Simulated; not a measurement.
# Transmission past a defect: W wire along [100], 2 atoms a period, divacancy of W and W

Aim: how much does this defect scatter, and at which energies?

Program: an electronic-structure code. Level of theory: DFT PBE, plane waves, PAW; relaxation of a wire's period, in the first sound run; inputs show where later runs differ. Results are calculated unless marked as measured.

### 1. Set-up

The cell holds 2 atoms: 2 W. Cell: a = 8.385 Å, b = 8.385 Å, c = 3.170 Å, α = 90.0°, β = 90.0°, γ = 90.0°. Vacuum lies along a and b. The structure's axis is c.

### 2. Relaxation of atoms and period

Band widths follow the bond lengths, so the wire is relaxed first. The atoms and the third cell vector are free; the box across stays fixed as vacuum. A Fermi-Dirac smearing is set since the result may be a metal. The pressure printed is a third of the stress's trace over the whole box, vacuum included; only the stress along the axis is relaxed.

input.yaml

```yaml
crystal:
  lattice:
    - [8.385, 0.0, 0.0]
    - [0.0, 8.385, 0.0]
    - [0.0, 0.0, 3.17]
  atoms:
    - { symbol: W, position: [0.405485987, 0.405485987, 0.0] }
    - { symbol: W, position: [0.594514013, 0.594514013, 0.5] }
kpoints:
  mp_grid: { grid: [1, 1, 26] }
scf:
  occupations: { method: fermi_dirac, width: 0.05 }
hamiltonian:
  xc: pbe
relax:
  cell: { fix: [a, b, alpha, beta, gamma] }
  max_steps: 60
```

Started as:

```
> dft run input.yaml --threads 4 --pin off --max-ram 16384MiB --backend cpu --events-out ev --progress --plain --runs-dir out
```

Numbers of over 12 decimals in the logs are rounded to 6 here.

What it wrote:

```text
Engine: dft, aarch64-unknown-linux-gnu
Pseudopotentials: kind: paw
Pseudopotential: W, paw, valence charge 14, recommended cutoff 420 eV (normal), W.paw
Functional definition: PBE
  parameter kappa = 0.804
  parameter beta = 0.066725
  exchange = pbe_x(kappa = kappa, mu = beta*pi^2/3)
  correlation = pbe_c(beta = beta)
Crystal: 2 atoms, lattice volume = 222.877 Å³
Basis set: ecut = 420 eV, 4335 PW (Γ), exchange–correlation on 120×120×48 points (8 copies of the dense FFT grid, shifted against one another)
Bands: 18, of which v1, the nominal top of the filled ones, is band 14 counted from 1 (13 counted from 0)
Symmetry: 8 space group operations
Space group: Cmcm (ITA 63), of the structure as read, at distance tolerance 6.1e-5 Å
k-points: 14 of 26
Non-local potential: W, projectors of the file, l = 0: 3, l = 1: 2, l = 2: 2, l = 3: 1
PAW form: soft (Blöchl's): semilocal exchange-correlation on the pseudo side does not see the compensation charge
PAW one-centre angular grid: W, 590 points (default); XC on 64 Gauss nodes
Initial density: superposition of atomic densities (neutral atoms: chi_scale 0, normalization atom), corrected by the library's trained network
Initial wavefunctions: pseudopotential atomic-orbital guess
Functional: x = pbe(κ = 0.804, μ = 0.219515), c = pbe(β = 0.066725)
SCF iter   1: F=—  HF=-20759.334925 eV  |F-HF|=—  |Δ(HF+E_count)|=         —  Δρ=1.03e-2  dr2=1.88e-1  ethr=1.77e-3  ⟨swp⟩=5.3  Hψ=1164  notcnv=0
preconditioner: auto → LDOS  [metal: Δε(μ)=0.019 eV  Ē_g=2.187 eV  σ=0.050 eV  W_gap=0.09  n_scr=20 (ndim 8)  ℏωp=8.6 eV  f_vac=0.577  D(μ)=6.39/eV (n_scr^D=46)  β→1.0]
SCF iter   2: F=—  HF=-20759.326936 eV  |F-HF|=—  |Δ(HF+E_count)|=   7.99e-3  Δρ=7.46e-3  dr2=1.07e-1  ethr=6.71e-4  ⟨swp⟩=2.2  Hψ=516  notcnv=0
SCF iter   3: F=—  HF=-20759.312976 eV  |F-HF|=—  |Δ(HF+E_count)|=   1.40e-2  Δρ=1.68e-3  dr2=6.47e-3  ethr=3.81e-4  ⟨swp⟩=2.9  Hψ=373  notcnv=0
SCF iter   4: F=—  HF=-20759.313713 eV  |F-HF|=—  |Δ(HF+E_count)|=   7.36e-4  Δρ=5.14e-4  dr2=5.16e-4  ethr=2.31e-5  ⟨swp⟩=1.0  Hψ=252  notcnv=0
SCF iter   5: F=—  HF=-20759.314273 eV  |F-HF|=—  |Δ(HF+E_count)|=   5.60e-4  Δρ=2.50e-4  dr2=1.35e-4  ethr=1.84e-6  ⟨swp⟩=2.1  Hψ=366  notcnv=0
SCF iter   6: F=—  HF=-20759.314336 eV  |F-HF|=—  |Δ(HF+E_count)|=   6.32e-5  Δρ=6.15e-5  dr2=3.37e-6  ethr=4.83e-7  ⟨swp⟩=2.1  Hψ=361  notcnv=0
SCF iter   7: F=—  HF=-20759.314333 eV  |F-HF|=—  |Δ(HF+E_count)|=   3.21e-6  Δρ=1.97e-5  dr2=9.01e-7  ethr=1.20e-8  ⟨swp⟩=2.4  Hψ=424  notcnv=0
SCF iter   8: F=-20759.314333 eV  HF=-20759.314333 eV  |F-HF|=8.19e-8  |Δ(HF+E_count)|=   5.38e-7  Δρ=5.67e-6  dr2=5.47e-8  ethr=3.57e-10  ⟨swp⟩=3.6  Hψ=1039  notcnv=0
SCF 1 converged in 8 iterations: F = -20759.314333 eV  dr2 = 5.47e-8
  greatest PAW one-centre occupation: 1.000 electrons in one spin orbital (limit 2), on the W atom at site 1 (counted from 0), in its partial waves of l = 0
relax step   1: F+E_penalty+E_count = -20759.31433326 eV  Δ(F+E_penalty+E_count) = +0.000e0 eV  max|allowed force component| = 4.657e0 eV/Å  Δτ_max = 0.0000 Å  P = -6.584 GPa  Ω = 222.877 Å³  fix = [a, b, alpha, beta, gamma]  reactions: a -5.422, b -5.422 GPa; gamma +5.337 GPa/rad  (8 SCF iters, dr2 threshold 1.00e-7 eV, accepted)
Crystal: 2 atoms, lattice volume = 220.427 Å³
Basis set: ecut = 420 eV, 4295 PW (Γ), exchange–correlation on 120×120×48 points (8 copies of the dense FFT grid, shifted against one another)
Initial density: handed on by an earlier stage of this run
Initial wavefunctions: those handed on with the density
SCF iter   1: F=—  HF=-20761.865315 eV  |F-HF|=—  |Δ(HF+E_count)|=         —  Δρ=1.42e-2  dr2=9.29e-1  ethr=3.10e-3  ⟨swp⟩=8.1  Hψ=1334  notcnv=0
preconditioner: auto → LDOS  [metal: Δε(μ)=0.089 eV  Ē_g=3.258 eV  σ=0.050 eV  W_gap=0.42  n_scr=20 (ndim 8)  ℏωp=8.7 eV  f_vac=0.601  D(μ)=2.87/eV (n_scr^D=12)  β→1.0]
SCF iter   2: F=—  HF=-20761.775001 eV  |F-HF|=—  |Δ(HF+E_count)|=   9.03e-2  Δρ=9.60e-3  dr2=5.68e-1  ethr=3.10e-3  ⟨swp⟩=3.1  Hψ=555  notcnv=0
SCF iter   3: F=—  HF=-20761.676703 eV  |F-HF|=—  |Δ(HF+E_count)|=   9.83e-2  Δρ=1.99e-3  dr2=2.29e-2  ethr=2.03e-3  ⟨swp⟩=2.4  Hψ=433  notcnv=0
SCF iter   4: F=—  HF=-20761.674988 eV  |F-HF|=—  |Δ(HF+E_count)|=   1.72e-3  Δρ=5.37e-4  dr2=1.17e-3  ethr=8.16e-5  ⟨swp⟩=2.4  Hψ=479  notcnv=0
SCF iter   5: F=—  HF=-20761.675660 eV  |F-HF|=—  |Δ(HF+E_count)|=   6.72e-4  Δρ=1.53e-4  dr2=4.22e-5  ethr=4.17e-6  ⟨swp⟩=2.0  Hψ=346  notcnv=0
SCF iter   6: F=—  HF=-20761.675686 eV  |F-HF|=—  |Δ(HF+E_count)|=   2.65e-5  Δρ=3.82e-5  dr2=3.36e-6  ethr=1.51e-7  ⟨swp⟩=2.9  Hψ=487  notcnv=0
SCF iter   7: F=-20761.675688 eV  HF=-20761.675688 eV  |F-HF|=1.88e-7  |Δ(HF+E_count)|=   1.35e-6  Δρ=8.14e-6  dr2=1.23e-7  ethr=7.14e-10  ⟨swp⟩=4.0  Hψ=1101  notcnv=0
SCF 2 converged in 7 iterations: F = -20761.675688 eV  dr2 = 1.23e-7
relax step   2: F+E_penalty+E_count = -20761.67568775 eV  Δ(F+E_penalty+E_count) = -2.361e0 eV  max|allowed force component| = 2.533e0 eV/Å  Δτ_max = 0.1950 Å  P = -3.467 GPa  Ω = 220.427 Å³  energy of the carried Pulay correction = +1.034e-4 eV  fix = [a, b, alpha, beta, gamma]  reactions: a -2.509, b -2.509 GPa; gamma +2.448 GPa/rad  (7 SCF iters, dr2 threshold 2.00e-7 eV, accepted)
Crystal: 2 atoms, lattice volume = 215.198 Å³
Basis set: ecut = 420 eV, 4175 PW (Γ), exchange–correlation on 120×120×48 points (8 copies of the dense FFT grid, shifted against one another)
SCF iter   1: F=—  HF=-20761.218715 eV  |F-HF|=—  |Δ(HF+E_count)|=         —  Δρ=2.04e-2  dr2=1.74e0  ethr=3.10e-3  ⟨swp⟩=7.9  Hψ=1463  notcnv=0
preconditioner: auto → Resta (q_TF=auto, 1.942 Å⁻¹)  ε∞=4.9  [insulator: Δε(μ)=0.728 eV  Ē_g=4.457 eV  σ=0.050 eV  W_gap=1.00  n_scr=20 (ndim 8)  ℏωp=8.8 eV  f_vac=0.634  D(μ)=0.01/eV (n_scr^D=0)  ε∞_Penn≈4.9  vacuum switching on, ρ_ref=1.4e-3 e/Å³]
SCF iter   2: F=—  HF=-20760.767217 eV  |F-HF|=—  |Δ(HF+E_count)|=   4.51e-1  Δρ=7.02e-3  dr2=1.66e-1  ethr=3.10e-3  ⟨swp⟩=2.8  Hψ=517  notcnv=0
SCF iter   3: F=—  HF=-20760.732095 eV  |F-HF|=—  |Δ(HF+E_count)|=   3.51e-2  Δρ=2.14e-3  dr2=1.45e-2  ethr=5.91e-4  ⟨swp⟩=2.0  Hψ=373  notcnv=0
SCF iter   4: F=—  HF=-20760.733761 eV  |F-HF|=—  |Δ(HF+E_count)|=   1.67e-3  Δρ=4.51e-4  dr2=1.97e-3  ethr=5.17e-5  ⟨swp⟩=2.1  Hψ=378  notcnv=0
SCF iter   5: F=—  HF=-20760.733872 eV  |F-HF|=—  |Δ(HF+E_count)|=   1.11e-4  Δρ=2.43e-4  dr2=2.64e-4  ethr=7.05e-6  ⟨swp⟩=2.0  Hψ=357  notcnv=0
SCF iter   6: F=—  HF=-20760.733847 eV  |F-HF|=—  |Δ(HF+E_count)|=   2.46e-5  Δρ=5.44e-5  dr2=1.14e-5  ethr=9.43e-7  ⟨swp⟩=2.2  Hψ=353  notcnv=0
SCF iter   7: F=—  HF=-20760.733831 eV  |F-HF|=—  |Δ(HF+E_count)|=   1.57e-5  Δρ=1.45e-5  dr2=7.03e-7  ethr=4.06e-8  ⟨swp⟩=2.4  Hψ=414  notcnv=0
SCF iter   8: F=-20760.733831 eV  HF=-20760.733831 eV  |F-HF|=1.06e-8  |Δ(HF+E_count)|=   7.50e-8  Δρ=2.80e-6  dr2=1.85e-8  ethr=7.14e-10  ⟨swp⟩=5.0  Hψ=933  notcnv=0
SCF 3 converged in 8 iterations: F = -20760.733831 eV  dr2 = 1.85e-8
  greatest PAW one-centre occupation: 0.999 electrons in one spin orbital (limit 2), on the W atom at site 1 (counted from 0), in its partial waves of l = 0
relax step   3: F+E_penalty+E_count = -20760.73383133 eV  Δ(F+E_penalty+E_count) = +9.419e-1 eV  max|allowed force component| = 7.693e0 eV/Å  Δτ_max = 0.1977 Å  P = +6.710 GPa  Ω = 215.198 Å³  energy of the carried Pulay correction = +3.307e-4 eV  fix = [a, b, alpha, beta, gamma]  (8 SCF iters, dr2 threshold 2.00e-7 eV, rejected (line search))
[...]
relax step   4: F+E_penalty+E_count = -20761.99965491 eV  Δ(F+E_penalty+E_count) = -3.240e-1 eV  max|allowed force component| = 1.040e0 eV/Å  Δτ_max = 0.0359 Å  P = -1.606 GPa  Ω = 215.061 Å³  energy of the carried Pulay correction = +3.368e-4 eV  fix = [a, b, alpha, beta, gamma]  reactions: a -1.061, b -1.061 GPa; gamma +1.013 GPa/rad  (11 SCF iters, accepted)
[...]
relax step   5: F+E_penalty+E_count = -20762.06651587 eV  Δ(F+E_penalty+E_count) = -6.686e-2 eV  max|allowed force component| = 2.802e-1 eV/Å  Δτ_max = 0.0198 Å  P = +0.206 GPa  Ω = 209.598 Å³  energy of the carried Pulay correction = +5.845e-4 eV  fix = [a, b, alpha, beta, gamma]  reactions: a +0.191, b +0.191 GPa; gamma -0.223 GPa/rad  (6 SCF iters, dr2 threshold 2.00e-7 eV, accepted)
[...]
relax step   6: F+E_penalty+E_count = -20762.06853958 eV  Δ(F+E_penalty+E_count) = -2.024e-3 eV  max|allowed force component| = 8.426e-2 eV/Å  Δτ_max = 0.0099 Å  P = -0.072 GPa  Ω = 208.893 Å³  energy of the carried Pulay correction = +6.173e-4 eV  fix = [a, b, alpha, beta, gamma]  reactions: a -0.151, b -0.151 GPa; gamma +0.122 GPa/rad  (6 SCF iters, dr2 threshold 2.00e-7 eV, accepted)
[...]
relax step   7: F+E_penalty+E_count = -20762.06903476 eV  Δ(F+E_penalty+E_count) = -4.952e-4 eV  max|allowed force component| = 4.858e-4 eV/Å  Δτ_max = 0.0031 Å  P = -0.045 GPa  Ω = 209.401 Å³  energy of the carried Pulay correction = +5.937e-4 eV  fix = [a, b, alpha, beta, gamma]  reactions: a -0.072, b -0.072 GPa; gamma +0.041 GPa/rad  (5 SCF iters, dr2 threshold 2.00e-7 eV, accepted)
Basis set: ecut = 420 eV, 4045 PW (Γ), exchange–correlation on 120×120×40 points (8 copies of the dense FFT grid, shifted against one another)
Initial wavefunctions: pseudopotential atomic-orbital guess (no wavefunctions were taken with the density)
iter 1 solved again at ethr=2.14e-7 eV; its pass at ethr=3.10e-3 eV (dr2=5.98e-5 eV) is discarded
SCF iter   1: F=—  HF=-20762.068507 eV  |F-HF|=—  |Δ(HF+E_count)|=         —  Δρ=6.55e-5  dr2=1.20e-6  ethr=2.14e-7  ⟨swp⟩=4.0  Hψ=2034  notcnv=0
preconditioner: auto → LDOS  [metal: Δε(μ)=0.045 eV  Ē_g=3.543 eV  σ=0.050 eV  W_gap=0.21  n_scr=20 (ndim 8)  ℏωp=8.9 eV  f_vac=0.614  D(μ)=2.25/eV (n_scr^D=8)  β→1.0]
SCF iter   2: F=—  HF=-20762.068426 eV  |F-HF|=—  |Δ(HF+E_count)|=   8.16e-5  Δρ=6.86e-6  dr2=4.64e-8  ethr=4.28e-9  ⟨swp⟩=2.0  Hψ=449  notcnv=0
SCF iter   3: F=—  HF=-20762.068426 eV  |F-HF|=—  |Δ(HF+E_count)|=   1.52e-8  Δρ=2.15e-6  dr2=9.94e-9  ethr=1.66e-10  ⟨swp⟩=2.0  Hψ=450  notcnv=0
SCF iter   4: F=—  HF=-20762.068426 eV  |F-HF|=—  |Δ(HF+E_count)|=   3.33e-9  Δρ=3.82e-7  dr2=5.75e-10  ethr=3.55e-11  ⟨swp⟩=2.6  Hψ=442  notcnv=0
SCF iter   5: F=—  HF=-20762.068426 eV  |F-HF|=—  |Δ(HF+E_count)|=  5.82e-11  Δρ=2.27e-7  dr2=2.44e-10  ethr=2.05e-12  ⟨swp⟩=2.8  Hψ=498  notcnv=0
SCF iter   6: F=-20762.068426 eV  HF=-20762.068426 eV  |F-HF|=3.64e-12  |Δ(HF+E_count)|=  5.46e-11  Δρ=5.58e-8  dr2=9.86e-12  ethr=1.00e-12  ⟨swp⟩=5.3  Hψ=1312  notcnv=0
SCF 8 converged in 6 iterations: F = -20762.068426 eV  dr2 = 9.86e-12
relax step   8: F+E_penalty+E_count = -20762.06842579 eV  Δ(F+E_penalty+E_count) = +6.090e-4 eV  max|allowed force component| = 5.147e-4 eV/Å  Δτ_max = 0.0000 Å  P = -0.045 GPa  Ω = 209.401 Å³  fix = [a, b, alpha, beta, gamma]  reactions: a -0.071, b -0.071 GPa; gamma +0.040 GPa/rad  stress off target by 6.63e-3 GPa on what of the cell is left free  SCF on the basis re-selected at this cell (its energy is not comparable with the rows above)  (6 SCF iters)
basis re-selected at this cell: Δ(F+E_penalty+E_count) = +6.090e-4 eV, ΔP = +0.000 GPa vs the last step (what re-selecting the basis moved, of the pressure what is left beyond the Pulay correction that the steps carried, after the strain that the cell walked since its last selection, with what the two solves' SCF thresholds leave and, on support functions, any second-order correction that the steps lacked; it is no measure of the basis error at this ecutwfc). The dense FFT grid was sized anew with the basis: this SCF ran on 60×60×20 points, the steps before it on 60×60×24, so part of this shift can come from that change (see relax.cell in the input reference). [rest of the remark cut]
SCF converged after 6 iterations
Free energy (F): -20762.068426 eV
Harris-Foulkes:  -20762.068426 eV  (|F-HF|=3.64e-12)
Internal energy: -20762.050535 eV  (E = F + TS)
E sigma→0 (E₀):  -20762.059480 eV
Entropy (-TS):   -0.017891 eV (-8.946 meV/atom)
Fermi energy:    0.209717 eV
--- Per-component energies (eV) ---
  E_band       = -773.100058
  E_kinetic    = 892.716921
  E_local      = -6686.690221  (includes V_loc(G=0)·N_el)
  E_nonlocal   = 11.465682
  E_hartree    = 2863.901313
  E_xc         = -525.640144
  E_vxc        = -466.588675  (∫ρ·V_xc dr)
  E_paw        = -17127.062886  (= ΣΔE_a)
  E_vpaw       = -251.806042  (= ΣTr[D̂ρ^β])
  E_aug_tail   = -0.000121  (compensation charges beyond the density's cutoff)
  E_ewald      = -190.741078
  E_smearing   = -0.017891  (= −TS)
  E_closure    = 0.000000  (closes the sum)
  Σ components = -20762.068426   (vs F -20762.068426, Δ=0.00e0)
--- Forces (eV/Å), atoms counted from 1 ---
  atom   1  W     -0.00051472    -0.00051472     0.00000000
  atom   2  W      0.00051472     0.00051472     0.00000000
  max |Σ_I F_I| component: 1.08e-19 eV/Å
--- Stress (GPa, compression-positive) ---
       -0.070651      -0.040329       0.000000
       -0.040329      -0.070651       0.000000
        0.000000       0.000000       0.006631
  P = ⅓ Tr σ = -0.0449 GPa (-0.449 kbar)
--- Relaxed structure (7 steps of the walk, 6 accepted, 1 SCFs on fresh bases) ---
  F+E_penalty+E_count = -20762.06842579 eV   max|allowed force component| = 5.147e-4 eV/Å   (the final SCF, on the basis selected at the relaxed cell)
  cell:  # Å, volume = 209.4012 Å³
    - [8.385, 0, 0.0]
    - [0, 8.385, 0.0]
    - [0.0, 0.0, 2.978332]
  atoms:
    - { symbol: W, position: [0.426063, 0.426063, 0.0] }
    - { symbol: W, position: [0.573937, 0.573937, 0.500000] }
```

Wall time 7 s (4 threads of Arm Neoverse V1, shared host); peak memory 0.48 GiB; 25 s of CPU time.

Step by step:

```
step  energy less that of the first step (eV)  largest force component (eV/Å)  pressure (GPa)  volume (Å³)
   1                                   0.0000                          4.6571           -6.58       222.88
   2                                  -2.3614                          2.5334           -3.47       220.43
   3                                  -1.4195                          7.6935            6.71       215.20
   4                                  -2.6853                          1.0396           -1.61       215.06
   5                                  -2.7522                          0.2802            0.21       209.60
   6                                  -2.7542                          0.0843           -0.07       208.89
   7                                  -2.7547                          0.0005           -0.05       209.40
  8*                                  -2.7541                          0.0005           -0.04       209.40
```

Relaxation steps marked * repeat the geometry before them on a plane-wave basis chosen anew for their cell, so energy and pressure can jump there. Relaxation step 3 was tried and not accepted.

The run keeps the 8 symmetry operations that it works with, so distortions that break them were not tested.

```
cell as run  before  after  change
      c (Å)   3.170  2.978  -6.0 %
```

The atoms that moved most (Å, along periodic axes as changes of fractional coordinates times the final cell, across vacuum about the mean position):

```
atom      dx      dy     dz  length
  W1   0.173   0.173  0.000   0.244
  W2  -0.173  -0.173  0.000   0.244
```

Final coordinates:

```xyz
2
Lattice="8.3850 0.0000 0.0000 0.0000 8.3850 0.0000 0.0000 0.0000 2.9783" Properties=species:S:1:pos:R:3
W     3.5725    3.5725    0.0000
W     4.8125    4.8125    1.4892
```

Numbers from this step:

```
energy at zero smearing    : -20762.0595 eV
cell length along the wire : 2.978 Å
```

The cell's length comes to 2.978 Å with spin left out.

(Continued in part 2 of 3.)

[Logs are printed without paths, hosts, clocks, repeated set-up lines and the standing remarks that a program may print on its own settings, such as how far it seeks lower states.]

[Hosts, paths, dates, database ids (printed as entryN), source tags and the programs' standing remarks are cut or masked in the printed files.]
